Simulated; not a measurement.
# GaSb monolayer: modes against uniaxial strain along the armchair direction, normal to a, with the width clamped, part 3 of 3

Wanted: the shifts of the zone-centre modes of GaSb monolayer with strain.

DFT LDA, scalar-relativistic, plane waves, PAW; PAW set soft_1.

So far, highest optical mode at the zone centre (no LO-TO term) (cm⁻¹): step 4 (zone-centre response at rest) 245; step 6 (strain 5 %) 228.

**7. Relaxation of a member: uniaxial strain of -3 % along the armchair direction, normal to a, with the width clamped**

The cell takes a uniaxial strain of -3 % along the armchair direction, normal to a, with the width clamped. The cell is held, and the atoms relax in it.

input.yaml reads:

```yaml
crystal:
  lattice:
    - [4.2686047967, 0.0, 0.0]
    - [-2.1343023983, 3.5858185869, 0.0]
    - [0.0, 0.0, 25.2]
  atoms:
    - { symbol: Ga, position: [0.332094196, 0.664188392, 0.4102854513] }
    - { symbol: Sb, position: [0.667905804, 0.335811608, 0.3833653424] }
  periodic: [true, true, false]
kpoints:
  mp_grid: { grid: [9, 9, 1] }
hamiltonian:
  xc: lda
  pseudopotentials: { kind: paw, paw: { folder: soft_1 }, xc_functional: pbe }
scf:
  occupations: { method: gaussian, width: 0.02 }
output:
  forces: true
  stress: true
  eigenvalues: true
relax:
  adjacent_minimum: "off"
  f_tol: 0.001
  max_steps: 60
```

Started as:

```bash
$ dft run input.yaml --threads 4 --pin off --max-ram 16384MiB --backend cpu --events-out ev --progress --plain --runs-dir out
```

Numbers of over 12 decimals in the logs are rounded to 6 here.

Log:

```text
[...]
Crystal: 2 atoms, lattice volume = 385.722 Å³
Basis set: ecut = 420 eV, 7445 PW (Γ)
Bands: 18, of which v1, the nominal top of the filled ones, is band 14 counted from 1 (13 counted from 0)
Symmetry: 2 space group operations
[...]
k-points: 25 of 81 (time reversal used)
[...]
--- Relaxed structure (4 steps of the walk, 4 accepted, 0 SCFs on fresh bases) ---
  F+E_penalty+E_count = -10042.06292492 eV   max|allowed force component| = 2.100e-4 eV/Å
  cell:  # Å, volume = 385.7223 Å³
    - [4.2686047967, -2.97604362070216e-11, 0.0]
    - [-2.134302398325, 3.585819, 0.0]
    - [0.0, 0.0, 25.2]
  atoms:
    - { symbol: Ga, position: [0.331413, 0.662826, 0.410566] }
    - { symbol: Sb, position: [0.668587, 0.337174, 0.383085] }
[key lines of the parts left out:]
SCF converged after 4 iterations
Free energy (F): -10042.062925 eV
Fermi energy:    -4.358073 eV
P = ½ c Tr σ = 0.9437 N/m
```

Wall time 20 s (4 threads of Arm Neoverse V1, shared host); peak memory 0.66 GiB; 75 s of CPU time.

Relaxation path:

```csv
step,energy less that of the first step (eV),largest force component (eV/Å)
1,0.0000,0.1083
2,-0.0008,0.0272
3,-0.0008,0.0002
4,-0.0008,0.0002
```

The run keeps the 2 symmetry operations that it works with, so distortions that break them were not tested.

The relaxed structure:

```cif
data_structure
_symmetry_space_group_name_H-M 'P 1'
_symmetry_Int_Tables_number 1
_cell_length_a 4.2686
_cell_length_b 4.1729
_cell_length_c 25.2000
_cell_angle_alpha 90.000
_cell_angle_beta 90.000
_cell_angle_gamma 120.761
_cell_volume 385.72
loop_
_atom_site_label
_atom_site_type_symbol
_atom_site_fract_x
_atom_site_fract_y
_atom_site_fract_z
_atom_site_occupancy
Ga1 Ga 0.33141 0.66283 0.41057 1
Sb2 Sb 0.66859 0.33717 0.38308 1
```

Numbers from this step:

| Item | Value |
| --- | --- |
| gap on the k-mesh | 0.9748 eV |
| area per atom | 7.653 Å² |

The largest force component left is 0.22 meV/Å.

**8. Zone-centre modes of the member: uniaxial strain of -3 % along the armchair direction, normal to a, with the width clamped**

The zone-centre modes follow for uniaxial strain of -3 % along the armchair direction, normal to a, with the width clamped.

input.yaml, the sections that differ from step 7:

```yaml
crystal:
  lattice:
    - [4.2686047967, 0.0, 0.0]
    - [-2.1343023983, 3.5858185869, 0.0]
    - [0.0, 0.0, 25.2]
  atoms:
    - { symbol: Ga, position: [0.3314130266, 0.6628260532, 0.4105660704] }
    - { symbol: Sb, position: [0.6685869734, 0.3371739468, 0.3830847233] }
  periodic: [true, true, false]
scf:
  occupations: { method: fixed }
output:
  eigenvalues: true
phonons:
  method: dfpt
# kpoints, hamiltonian: as in step 7
# relax: removed
```

Log:

```text
[...]
Crystal: 2 atoms, lattice volume = 385.722 Å³
Basis set: ecut = 420 eV, 7445 PW (Γ), exchange–correlation on 60×60×360 points (8 copies of the dense FFT grid, shifted against one another)
Bands: 18, of which v1, the nominal top of the filled ones, is band 14 counted from 1 (13 counted from 0)
Symmetry: 2 space group operations
k-points: 25 of 81 (time reversal used)
[...]
k-point 2: bands = [... 10 lower, -15.0057, -8.5094, -6.6861, -5.9235, -2.8344, -2.0341, -0.1207, 0.2971]
  k-point 24: bands = [... 10 lower, -14.2098, -10.3171, -7.3356, -6.0093, -3.0312, -0.2785 (-0.2785°), 0.0040, 0.5509]
  ° read free of the cell's end (the report's vacuum.weakly_bound_levels)
[...]
ASR residual: 8.156e-5 → 0.000e0 eV/Å²; symmetrization residual: 2.192e-5 eV/Å²
  ASR residual per site (eV/Å²): 6.19e-5 8.16e-5
  Γ frequencies (cm⁻¹): 0.00 0.00 0.00 133.25 253.76 255.15
[...]
[key lines of the parts left out:]
SCF converged after 11 iterations
Free energy (F): -10042.062922 eV
Fermi energy:    -4.845360 eV
```

Wall time 32 s (4 threads); peak memory 1 GiB.

Numbers from this step:

```yaml
sum_rule_residual_before_enforcement: 8.16e-5 eV/Å²
highest_optical_mode_at_the_zone_centre_no_lo_to_term: 255.2 cm⁻¹
lowest_optical_zone_centre_mode: 133.2 cm⁻¹
```

Without the LO-TO term. Patterns of degenerate modes are one choice out of their space. The modes at Γ (shares of kinetic energy by element, %):

```csv
mode,frequency (cm⁻¹),symmetry,Ga %,Sb %
1,0.0,acoustic,36,64
2,0.0,acoustic,36,64
3,0.0,acoustic,36,64
4,133.2,A',64,36
5,253.8,A'',64,36
6,255.2,A',64,36
```

The lowest optical mode is real, 133 cm⁻¹, and the highest lies at 255.2 cm⁻¹.

For the highest optical mode at the zone centre (no LO-TO term), step 4 gave 245 cm⁻¹; this run, with strain -3 %, gives 255 cm⁻¹ (+4 %).

**9. The series together**

The members are set side by side, also those not shown above.

Energies are extrapolated to zero smearing, and E0 is that at rest; the cell is clamped and the atoms are relaxed. State of the crystal along the series:

```csv
strain (%),E - E0 (meV/atom),gap on mesh (eV)
-3,9.907,0.9748
-2,4.361,1.077
-1,1.078,1.049
0,0,1.017
1,1.058,0.8996
2,4.179,0.7783
3,9.287,0.6582
4,16.29,0.5425
5,25.11,0.4317
```

Optical modes are counted from below at rest and tracked from member to member by their patterns, and modes that stay within 0.3 cm⁻¹ of each other stand once; labels, where given, are those at rest, then, where named, those of the strained cell; the cell is clamped and the atoms are relaxed. Optical modes along the series:

```csv
strain (%),optical mode 1 A1 to A' (cm⁻¹),optical mode 2 E to A' single part (cm⁻¹),optical mode 3 E to A'' single part (cm⁻¹)
-3,133.2,255.2,253.8
-2,131,252,250.8
-1,128.9,248.5,247.8
0,127,244.7,244.7
1,125.3,240.6,241.5
2,123.8,236.2,238.2
3,122.5,231.6,234.9
4,121.4,226.6,231.5
5,120.5,221.5,228.2
```

Value and slope at zero strain of a cubic (a lower polynomial where under five rows exist) through the rows within 2 % of rest. Slopes at rest:

```csv
mode,frequency (cm⁻¹),shift per percent of strain (cm⁻¹)
optical mode 1 A1 to A',127,-1.81
optical mode 2 E to A' single part,244.7,-3.96
optical mode 3 E to A'' single part,244.7,-3.17
```

**10. What came out**

* members: 9
* highest optical mode at the zone centre (no LO-TO term), at rest: 244.7 cm⁻¹
* optical mode 1 A1 to A', shift per percent: -1.81 cm⁻¹
* optical mode 2 E to A' single part, shift per percent: -3.96 cm⁻¹
* optical mode 3 E to A'' single part, shift per percent: -3.17 cm⁻¹

The strain lowers the symmetry: the level at 244.7 cm⁻¹ splits, into 221.5 and 228.2 cm⁻¹ at +5 %. The fastest shift in the table of slopes is -4.0 cm⁻¹ for each percent (optical mode 2 E to A' single part). The width is clamped, so the contraction across the strain that a free sheet shows is left out. These are harmonic frequencies at zero temperature: anharmonic shifts, linewidths and thermal expansion are left out. Spin-orbit coupling is left out, which can matter for the heavy elements here. The starting cell was built on a prototype and not taken from a measurement. The PAW files were made for PBE; the program adapts parts of them to the functional of the run, but their partial waves stay those of PBE, an approximation that was not tested in this session. Only the zone centre was solved, so an instability at another wavevector cannot show here. In a sheet the LO-TO splitting vanishes at the zone centre, so no such term is missing here.

[Logs are printed without paths, hosts, clocks, repeated set-up lines and the standing remarks that a program may print on its own settings, such as how far it seeks lower states.]

[Hosts, paths, dates, database ids (printed as entryN), source tags and the programs' standing remarks are cut or masked in the printed files.]
